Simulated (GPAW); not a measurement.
Entries from a set of simulations; values are calculated unless marked as measured.

```
Screening of a field by a 7-layer slab of Mo(110)
1.0
     2.22739   -1.57500    0.00000
     2.22739    1.57500    0.00000
     0.00000    0.00000   27.36432
Mo
7
Direct
  0.00000 0.00000 0.25581
  0.50000 0.50000 0.33721
  0.00000 0.00000 0.41860
  0.50000 0.50000 0.50034
  0.00000 0.00000 0.58222
  0.50000 0.50000 0.66436
  0.00000 0.00000 0.74249
# method: GPAW, PAW setups; slab in vacuum (and 2 further levels or steps)
# program: GPAW 26.7.0
# settings of one run: mode pw, cutoff 400 eV, PBE, k mesh (12, 12), fermi-dirac smearing, smearing width 0.1 eV, nbands 160, dipole on, probe 4.8 Å
# cost: 9 runs, 2.3 h in all on 1 thread of Intel Xeon Platinum 8488C (Sapphire Rapids), shared host (the runs of this entry)
# notes: The in-plane lattice was kept as typed, which isn’t the functional’s own and leaves some strain; spin-orbit coupling and temperature are left out.
# work function, upper and lower face: 4.537 and 4.639 eV
# dipole along the normal: 0.00396 e Å
# induced dipole per field: 0.674 e Å per V/Å
# out-of-plane polarisability per area, α/(ε0 A): 17.4 Å
```

[Logs are printed without paths, hosts, clocks, repeated set-up lines and the standing remarks that a program may print on its own settings, such as how far it seeks lower states.]

[Hosts, paths, dates, database ids (printed as entryN), source tags and the programs' standing remarks are cut or masked in the printed files.]
